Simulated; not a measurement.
# Simulated STM of Pt(100)-c(2x2)-Na, hollow site, part 2 of 3

What would an STM show on Pt(100)-c(2x2)-Na, hollow site at several biases?

Plane-wave DFT, PBE-D3(BJ), built-in PAW (the session's first sound run).

So far, work function, upper face (eV): step 2 (relaxing the slab) 1.98.

## 3. Images and spectra

This step: plane-wave DFT, PBE-D3(BJ), built-in PAW; Tersoff-Hamann images.

In the Tersoff-Hamann model the current follows the density of the states between the Fermi level and the bias, at the tip's place. That density is a faint tail, so the mesh is dense, empty bands are added and converged tightly, and narrow windows give the spectrum.

The input, input.yaml:

```yaml
crystal:
  lattice:
    - [3.92, 0.0, 0.0]
    - [0.0, 3.92, 0.0]
    - [0.0, 0.0, 25.2556296008]
  atoms:
    - { symbol: Pt, position: [0.0, 0.5, 0.3365586261] }
    - { symbol: Pt, position: [0.5, 0.0, 0.3365586261] }
    - { symbol: Pt, position: [0.0, 0.0, 0.4141650858] }
    - { symbol: Pt, position: [0.5, 0.5, 0.4141650858] }
    - { symbol: Pt, position: [0.0, 0.5, 0.4922097659] }
    - { symbol: Pt, position: [0.5, 0.0, 0.4917667394] }
    - { symbol: Pt, position: [0.0, 0.0, 0.5698969621] }
    - { symbol: Pt, position: [0.5, 0.5, 0.5698969621] }
    - { symbol: Na, position: [0.5, 0.0, 0.6546178253] }
kpoints:
  mp_grid: { grid: [16, 16, 1] }
hamiltonian:
  xc: pbe
  dispersion: d3bj
scf:
  occupations: { method: fermi_dirac, width: 0.05 }
  convergence: { dr2_threshold: 1.0e-09 }
  n_extra_bands: 20
efield:
  axis: 3
  dipole_correction: true
  ramp_position: 0.97
  ramp_width: 0.06
output:
  band_densities:
    - { e_range: [-0.1, 0] }
    - { e_range: [-0.5, 0] }
    - { e_range: [-1.0, 0] }
    - { e_range: [0, 0.1] }
    - { e_range: [0, 0.5] }
    - { e_range: [0, 1.0] }
    - { e_range: [-2.0, -1.8] }
    - { e_range: [-1.8, -1.6] }
    - { e_range: [-1.6, -1.4] }
    - { e_range: [-1.4, -1.2] }
    - { e_range: [-1.2, -1.0] }
    - { e_range: [-1.0, -0.8] }
    - { e_range: [-0.8, -0.6] }
    - { e_range: [-0.6, -0.4] }
    - { e_range: [-0.4, -0.2] }
    - { e_range: [-0.2, 0.0] }
    - { e_range: [0.0, 0.2] }
    - { e_range: [0.2, 0.4] }
    - { e_range: [0.4, 0.6] }
    - { e_range: [0.6, 0.8] }
    - { e_range: [0.8, 1.0] }
    - { e_range: [1.0, 1.2] }
    - { e_range: [1.2, 1.4] }
    - { e_range: [1.4, 1.6] }
    - { e_range: [1.6, 1.8] }
    - { e_range: [1.8, 2.0] }
  band_residual_tolerance: 0.0001
  dos: { projected: true, e_range: [-5, 4] }
  write_potential: true
  write_density: true
  volumetric_format: npy
```

Launch:

```console
dft run input.yaml --threads 4 --pin off --max-ram 6144MiB --backend cpu --events-out ev --progress --plain --runs-dir out
```

Numbers of over 12 decimals in the logs are rounded to 6 here.

Output:

```text
[...]
Crystal: 9 atoms, lattice volume = 388.088 Å³
Basis set: ecut = 420 eV, 7645 PW (Γ)
Bands: 97, of which v1, the nominal top of the filled ones, is band 77 counted from 1 (76 counted from 0)
Symmetry: 8 space group operations
[...]
k-points: 45 of 256
[...]
SCF iter   1: F=—  HF=-101673.225788 eV  |F-HF|=—  |Δ(HF+E_count)|=         —  Δρ=9.79e-3  dr2=3.84e0  ethr=1.77e-3  p=0.307 e·Å  D=1.43e-1 V/Å  ΔV_dip=-3.62 eV  dr2_dipole=6.25e-1  V_vac-E_F(+/−)=1.57/5.19 eV  ⟨swp⟩=7.6  Hψ=17905  notcnv=0  defer=290
[...]
SCF iter  14: F=-101673.156011 eV  HF=-101673.156011 eV  |F-HF|=1.46e-11  |Δ(HF+E_count)|=  3.35e-10  Δρ=1.44e-7  dr2=1.92e-10  ethr=1.00e-12  p=0.316 e·Å  D=1.47e-1 V/Å  ΔV_dip=-3.72 eV  dr2_dipole=8.01e-13  V_vac-E_F(+/−)=1.93/5.65 eV  ⟨swp⟩=17.0  Hψ=16020  notcnv=0
SCF 1 converged in 14 iterations: F = -101673.156011 eV  dr2 = 1.92e-10
[...]
SCF converged after 14 iterations
Free energy (F): -101673.156011 eV
[...]
Internal energy: -101673.030035 eV  (E = F + TS)
E sigma→0 (E₀):  -101673.093023 eV
Entropy (-TS):   -0.125976 eV (-13.997 meV/atom)
Fermi energy:    5.073206 eV
Dipole field:    D = 0.147239 V/Å  (p = 0.315785 e·Å, saw-weighted, corrected)
Work function:   Φ+ = 1.9275 eV   Φ− = 5.6461 eV
[...]
--- Band table (eV; the first three rows and the last of 45) ---
  k-point 0: bands = [... 73 lower, 5.1988, 5.3025, 5.3025, 5.5729, 5.5767, 5.5908, 6.1046, 6.1656, ... 16 higher]
  k-point 1: bands = [... 73 lower, 5.1489, 5.2029, 5.2986, 5.4236, 5.5082, 5.6904, 5.9666, 6.0564, ... 16 higher]
  k-point 2: bands = [... 73 lower, 5.0047, 5.0117, 5.2312, 5.2870, 5.3027, 5.6703, 5.8217, 5.9840, ... 16 higher]
  k-point 44: bands = [... 73 lower, 4.9617, 5.0129, 5.0129, 5.9653, 5.9653, 5.9663, 6.0585, 6.8907, ... 16 higher]
--- Band densities, each state counted as filled ---
  window                                       electrons  max residual (eV)  cut levels
  e_range: [-0.1, 0]                            1.539062             5.7e-6           0
  e_range: [-0.5, 0]                            6.289062             5.7e-6           0
  e_range: [-1, 0]                             13.578125             5.7e-6           0
  e_range: [0, 0.1]                             1.671875             1.2e-5           0
  e_range: [0, 0.5]                             5.015625             3.1e-5           0
  e_range: [0, 1]                               6.906250             5.0e-5           0
  e_range: [-2, -1.8]                           2.195312             1.9e-6           0
  e_range: [-1.8, -1.6]                         2.343750             1.7e-6           0
  e_range: [-1.6, -1.4]                         3.531250             1.9e-6           0
  e_range: [-1.4, -1.2]                         2.242188             2.9e-6           0
  e_range: [-1.2, -1]                           2.601562             2.6e-6           0
  e_range: [-1, -0.8]                           2.812500             2.7e-6           0
  e_range: [-0.8, -0.6]                         3.117188             3.0e-6           0
  e_range: [-0.6, -0.4]                         2.484375             3.0e-6           0
  e_range: [-0.4, -0.2]                         2.359375             3.0e-6           0
  e_range: [-0.2, 0]                            2.804688             5.7e-6           0
  e_range: [0, 0.2]                             2.992188             2.4e-5           0
  e_range: [0.2, 0.4]                           1.421875             2.9e-5           0
  e_range: [0.4, 0.6]                           1.054688             5.0e-5           0
  e_range: [0.6, 0.8]                           0.656250             4.0e-5           0
  e_range: [0.8, 1]                             0.781250             4.1e-5           0
  e_range: [1, 1.2]                             0.765625             4.5e-5           0
  e_range: [1.2, 1.4]                           0.468750             3.5e-5           0
  e_range: [1.4, 1.6]                           0.914062             4.3e-5           0
  e_range: [1.6, 1.8]                           0.375000             3.4e-5           0
  e_range: [1.8, 2]                             0.781250             4.5e-5           0
```

The job ended after 2.3 min (4 threads of Arm Neoverse N1, shared host; peak memory 2.1 GiB; 8.9 min of CPU time).

This step gave:

```
energy at zero smearing        : -101673.0930 eV
work function, upper face      : 1.927 eV
work function, lower face      : 5.646 eV
dipole along the normal        : 0.3158 e·Å
decay constant at -0.1 V       : 0.6958 Å⁻¹
decay constant at -0.5 V       : 0.6798 Å⁻¹
decay constant at -1 V         : 0.6979 Å⁻¹
decay constant at +0.1 V       : 0.6108 Å⁻¹
decay constant at +0.5 V       : 0.5564 Å⁻¹
step between the vacuum levels : -3.719 eV
```

Tip height over the top atom over a1 and a2. Constant current at the density 6.016e-05 e/Å^3, sample bias +0.1 V.

Ten even steps from '_' (2.85 Å) to '@' (3.11 Å):
```
++++++****####%%%%%%@@@@@@@@@@@@@@@@%%%%%%####****++++
++++++++****####%%%%@@@@@@@@@@@@@@@@%%%%####****++++++
++++++++****####%%%%%%@@@@@@@@@@@@%%%%%%####****++++++
======++++****####%%%%%%@@@@@@@@%%%%%%####****++++====
========++++****####%%%%%%%%%%%%%%%%####****++++======
------====++++****######%%%%%%%%######****++++====----
::::----====++++****################****++++====----::
::::::::----==++++******########******++++==----::::::
......::::----==++++****************++++==----::::....
........::::--====++++************++++====--::::......
______....::----====++++++****++++++====----::....____
________..::::--====++++++++++++++++====--::::..______
________....::----====++++++++++++====----::....______
________....::----====++++++++++++====----::....______
________..::::--====++++++++++++++++====--::::..______
______....::----====++++++****++++++====----::....____
........::::--====++++************++++====--::::......
......::::----==++++****************++++==----::::....
::::::::----==++++******########******++++==----::::::
::::----====++++****################****++++====----::
------====++++****######%%%%%%%%######****++++====----
========++++****####%%%%%%%%%%%%%%%%####****++++======
======++++****####%%%%%%@@@@@@@@%%%%%%####****++++====
++++++++****####%%%%%%@@@@@@@@@@@@%%%%%%####****++++++
++++++++****####%%%%@@@@@@@@@@@@@@@@%%%%####****++++++
++++++****####%%%%%%@@@@@@@@@@@@@@@@%%%%%%####****++++
++++++****####%%%%%%@@@@@@@@@@@@@@@@%%%%%%####****++++
```
Columns: a1 from 0 to 0.963; rows upwards: a2 from 0 to 0.963.

Tip height over the top atom over a1 and a2. Constant current at the density 1.541e-03 e/Å^3, sample bias +0.5 V.

Ten even steps from '0' (2.89 Å) to '9' (3.09 Å):
```
555566778899999999887766555
455556678899999999887665555
444556677889999998877665544
444455667788899888776655444
333445566778888887766554433
333344556677788777665544333
222334455667777776655443322
122233445566666666554433222
111223344556666665544332211
001112334455566555443321110
000112233445555554433221100
000011233444555544433211000
000011223344555544332211000
000011223344555544332211000
000011233444555544433211000
000112233445555554433221100
001112334455566555443321110
111223344556666665544332211
122233445566666666554433222
222334455667777776655443322
333344556677788777665544333
333445566778888887766554433
444455667788899888776655444
444556677889999998877665544
455556678899999999887665555
555566778899999999887766555
555566778899999999887766555
```
Columns: a1 from 0 to 0.963; rows upwards: a2 from 0 to 0.963.

Tip height over the top atom over a1 and a2. Constant current at the density 7.689e-06 e/Å^3, sample bias -0.1 V.

Values in Å, 12 rows by 16 columns, each cell a mean:
```
4.500 4.501 4.503 4.506 4.509 4.514 4.518 4.521 4.522 4.520 4.516 4.512 4.508 4.505 4.502 4.501
4.496 4.497 4.500 4.503 4.506 4.510 4.514 4.516 4.517 4.515 4.513 4.509 4.505 4.501 4.498 4.497
4.491 4.492 4.494 4.498 4.502 4.505 4.509 4.510 4.511 4.510 4.507 4.504 4.500 4.496 4.493 4.491
4.485 4.486 4.489 4.493 4.497 4.501 4.504 4.506 4.506 4.505 4.503 4.499 4.495 4.491 4.488 4.486
4.481 4.482 4.485 4.488 4.492 4.496 4.500 4.503 4.503 4.502 4.499 4.495 4.490 4.487 4.484 4.482
4.480 4.481 4.483 4.486 4.490 4.494 4.498 4.501 4.501 4.500 4.497 4.493 4.488 4.484 4.482 4.480
4.480 4.481 4.484 4.487 4.491 4.495 4.499 4.501 4.502 4.501 4.497 4.493 4.489 4.485 4.483 4.481
4.483 4.484 4.486 4.490 4.494 4.498 4.502 4.504 4.504 4.503 4.500 4.496 4.492 4.488 4.485 4.483
4.487 4.489 4.491 4.495 4.499 4.503 4.506 4.508 4.508 4.507 4.505 4.501 4.497 4.493 4.490 4.488
4.493 4.494 4.497 4.500 4.504 4.508 4.511 4.513 4.514 4.512 4.510 4.506 4.502 4.499 4.496 4.494
4.498 4.499 4.501 4.504 4.508 4.512 4.516 4.518 4.519 4.518 4.515 4.510 4.507 4.503 4.500 4.499
4.501 4.502 4.504 4.507 4.510 4.514 4.519 4.522 4.523 4.521 4.517 4.512 4.509 4.505 4.503 4.502
```
Columns: a1 from 0 to 0.963; rows upwards: a2 from 0 to 0.963.

Tip height over the top atom over a1 and a2. Constant current at the density 6.654e-05 e/Å^3, sample bias -1 V.

Ten even steps from '_' (4.477 Å) to '@' (4.526 Å):
```
====++++++++****##%%%%@@@@@@@@@@@@%%%%##****++++++++==
======++++++****####%%%%@@@@@@@@%%%%####****++++++====
========++++++**####%%%%%%@@@@%%%%%%####**++++++======
----======++++****####%%%%%%%%%%%%####****++++======--
--------====++++****################****++++====------
::::::----====++++******########******++++====----::::
..::::::----====++++****************++++====----::::::
......::::::--====++++++********++++++====--::::::....
__........::::--====++++++++++++++++====--::::........
______....::::----====++++++++++++====----::::....____
________....::::----====++++++++====----::::....______
__________....::----======++++======----::....________
__________....::::--================--::::....________
__________....::::--================--::::....________
__________....::----======++++======----::....________
________....::::----====++++++++====----::::....______
______....::::----====++++++++++++====----::::....____
__........::::--====++++++++++++++++====--::::........
......::::::--====++++++********++++++====--::::::....
..::::::----====++++****************++++====----::::::
::::::----====++++******########******++++====----::::
--------====++++****################****++++====------
----======++++****####%%%%%%%%%%%%####****++++======--
========++++++**####%%%%%%@@@@%%%%%%####**++++++======
======++++++****####%%%%@@@@@@@@%%%%####****++++++====
====++++++++****##%%%%@@@@@@@@@@@@%%%%##****++++++++==
====++++++******##%%%%@@@@@@@@@@@@%%%%##******++++++==
```
Columns: a1 from 0 to 0.963; rows upwards: a2 from 0 to 0.963.

Density over a1 and a2. Constant height 4.5 Å over the top atom, sample bias +0.1 V.

Values in units of 1e-5 e/Å³, 12 rows by 16 columns, each cell a mean:
```
1.0 1.0 1.0 1.0 1.0 1.0 1.0 1.0 1.0 1.0 1.0 1.0 1.0 1.0 1.0 1.0
1.0 1.0 1.0 1.0 1.0 1.0 1.0 1.0 1.0 1.0 1.0 1.0 1.0 1.0 1.0 1.0
1.0 1.0 1.0 1.0 1.0 1.0 1.0 1.0 1.0 1.0 1.0 1.0 1.0 1.0 1.0 1.0
1.0 1.0 1.0 1.0 1.0 1.0 1.0 1.0 1.0 1.0 1.0 1.0 1.0 1.0 1.0 1.0
0.9 1.0 1.0 1.0 1.0 1.0 1.0 1.0 1.0 1.0 1.0 1.0 1.0 1.0 1.0 0.9
0.9 0.9 1.0 1.0 1.0 1.0 1.0 1.0 1.0 1.0 1.0 1.0 1.0 1.0 0.9 0.9
0.9 0.9 1.0 1.0 1.0 1.0 1.0 1.0 1.0 1.0 1.0 1.0 1.0 1.0 1.0 0.9
1.0 1.0 1.0 1.0 1.0 1.0 1.0 1.0 1.0 1.0 1.0 1.0 1.0 1.0 1.0 1.0
1.0 1.0 1.0 1.0 1.0 1.0 1.0 1.0 1.0 1.0 1.0 1.0 1.0 1.0 1.0 1.0
1.0 1.0 1.0 1.0 1.0 1.0 1.0 1.0 1.0 1.0 1.0 1.0 1.0 1.0 1.0 1.0
1.0 1.0 1.0 1.0 1.0 1.0 1.0 1.0 1.0 1.0 1.0 1.0 1.0 1.0 1.0 1.0
1.0 1.0 1.0 1.0 1.0 1.0 1.0 1.0 1.0 1.0 1.0 1.0 1.0 1.0 1.0 1.0
```
Columns: a1 from 0 to 0.963; rows upwards: a2 from 0 to 0.963.

The local density of states 4 A over the top atom by energy, zero at the Fermi level; values in e/(Å³ eV):

| energy (eV) | mean over the cell | over Na (atom 9) | over Pt (atom 7) |
| --- | --- | --- | --- |
| -1.90 | 1.8e-5 | 1.9e-5 | 1.8e-5 |
| -1.70 | 7.2e-6 | 7.8e-6 | 7.2e-6 |
| -1.50 | 3.9e-5 | 4.1e-5 | 3.9e-5 |
| -1.30 | 2.8e-5 | 2.9e-5 | 2.8e-5 |
| -1.10 | 2.5e-5 | 2.6e-5 | 2.5e-5 |
| -0.90 | 9.1e-5 | 9.6e-5 | 9.1e-5 |
| -0.70 | 5.9e-5 | 6.2e-5 | 5.9e-5 |
| -0.50 | 1.5e-4 | 1.5e-4 | 1.5e-4 |
| -0.30 | 2.1e-4 | 2.2e-4 | 2.1e-4 |
| -0.10 | 1.7e-4 | 1.8e-4 | 1.7e-4 |
| -0.05 | 1.6e-4 | 1.6e-4 | 1.6e-4 |
| 0.05 | 1.8e-4 | 2.0e-4 | 1.8e-4 |
| 0.10 | 9.8e-4 | 0.00103 | 9.8e-4 |
| 0.30 | 0.00106 | 0.00111 | 0.00106 |
| 0.50 | 0.00138 | 0.00146 | 0.00138 |
| 0.70 | 0.00324 | 0.00340 | 0.00324 |
| 0.90 | 0.00397 | 0.00417 | 0.00397 |
| 1.10 | 0.00201 | 0.00215 | 0.00201 |
| 1.30 | 0.00309 | 0.00326 | 0.00309 |
| 1.50 | 0.00410 | 0.00444 | 0.00410 |
| 1.70 | 0.00271 | 0.00287 | 0.00271 |
| 1.90 | 0.00719 | 0.00795 | 0.00718 |

States from 0 to 0.1 eV. Planar mean of the window's density against height over the top atom:

| height over the top atom (Å) | planar mean of the window's density (e/Å³) |
| --- | --- |
| 1.50 | 2.5e-4 |
| 1.75 | 2.1e-4 |
| 2.00 | 1.7e-4 |
| 2.25 | 1.3e-4 |
| 2.50 | 1.0e-4 |
| 2.75 | 7.9e-5 |
| 3.00 | 6.0e-5 |
| 3.25 | 4.5e-5 |
| 3.50 | 3.4e-5 |
| 3.75 | 2.5e-5 |
| 4.00 | 1.8e-5 |
| 4.25 | 1.4e-5 |
| 4.50 | 9.9e-6 |
| 4.75 | 7.2e-6 |
| 5.00 | 5.2e-6 |
| 5.25 | 3.8e-6 |
| 5.50 | 2.7e-6 |
| 5.75 | 1.9e-6 |
| 6.00 | 1.4e-6 |
| 6.25 | 9.6e-7 |
| 6.50 | 6.7e-7 |
| 6.75 | 4.7e-7 |
| 7.00 | 3.2e-7 |

Projected DOS per atom over height of the atomic layer and energy from the Fermi level. Layers: Pt2 Pt2 Pt2 Pt2 Na from below.

Values in states/eV, 22 rows by 5 columns, each cell a mean:
```
0.15 0.19 0.19 0.21 0.04
0.12 0.16 0.17 0.23 0.05
0.15 0.19 0.16 0.19 0.15
0.20 0.23 0.22 0.19 0.26
0.19 0.21 0.21 0.18 0.29
0.23 0.26 0.26 0.25 0.45
0.26 0.25 0.27 0.25 0.38
0.36 0.25 0.26 0.35 0.42
0.58 0.49 0.49 0.54 0.46
1.67 1.82 1.76 1.31 0.26
1.64 1.53 1.40 1.24 0.20
2.48 1.53 1.33 2.07 0.16
2.02 1.13 1.09 1.71 0.15
2.03 1.11 1.50 2.30 0.24
1.93 1.15 1.23 1.73 0.21
2.50 1.11 1.28 2.34 0.13
1.31 0.69 0.69 1.93 0.14
1.96 2.01 1.87 2.00 0.07
1.36 1.69 1.79 1.68 0.04
1.25 1.59 1.51 1.36 0.01
1.20 1.31 1.26 1.28 0.01
0.98 1.20 1.16 1.08 0.01
```
Columns: height of the atomic layer (Å) from 8.5 to 16.5; rows upwards: energy from the Fermi level (eV) from -4.97 to 3.92.

Band density in the ca plane at fractional y = 0.000, with atoms of Pt and Na within 0.2 Å of it.

Ten steps, logarithmic in the rise over the least value, from '0' (0.000 Å⁻³) to '9' (0.082 Å⁻³), each cell a mean:
```
11100369998521101589874321110000000000000000
22332257887323321478864211110000000000000000
35666424553256764245543210000000000000000000
57988631111489996311211001000000000000000000
57899741002589997410000012100000000000000000
57999731001589997310110001100000000000000000
46887522332378885223322100000000000000000000
34444236775234542366653211110000000000000000
11111268998421111589974321110000000000000000
11100368998520001578864321110000000000000000
```
Columns run along c (16.0 Å, from fractional 0.30 to 0.93 of the cell), rows up along a (3.9 Å). Atoms in or near the plane, at fractional coordinates: Pt at (0.34, 0.50), Pt at (0.41, 0.00), Pt at (0.49, 0.50), Pt at (0.57, 0.00), Na at (0.65, 0.50).

Band density in the ca plane at fractional y = 0.000, with atoms of Pt and Na within 0.2 Å of it.

Ten steps, logarithmic in the rise over the least value, from '0' (0.00 Å⁻³) to '9' (0.30 Å⁻³), each cell a mean:
```
11111379999621112689985422111000000000000000
23343257987423322578874321111100000000000000
45776424554357764245543211111100000000000000
68999741222589997312221101001100000000000000
79999851002699998410000012200100000000000000
68999851012589997411111002101100000000000000
57898522332478885223332110001100000000000000
34565236775335542367754221111100000000000000
12221368998521212689975322111100000000000000
11101479999631003689876432111000000000000000
```
Columns run along c (16.0 Å, from fractional 0.30 to 0.93 of the cell), rows up along a (3.9 Å). Atoms in or near the plane, at fractional coordinates: Pt at (0.34, 0.50), Pt at (0.41, 0.00), Pt at (0.49, 0.50), Pt at (0.57, 0.00), Na at (0.65, 0.50).

(Continued in part 3 of 3.)

[Logs are printed without paths, hosts, clocks, repeated set-up lines and the standing remarks that a program may print on its own settings, such as how far it seeks lower states.]

[Hosts, paths, dates, database ids (printed as entryN), source tags and the programs' standing remarks are cut or masked in the printed files.]
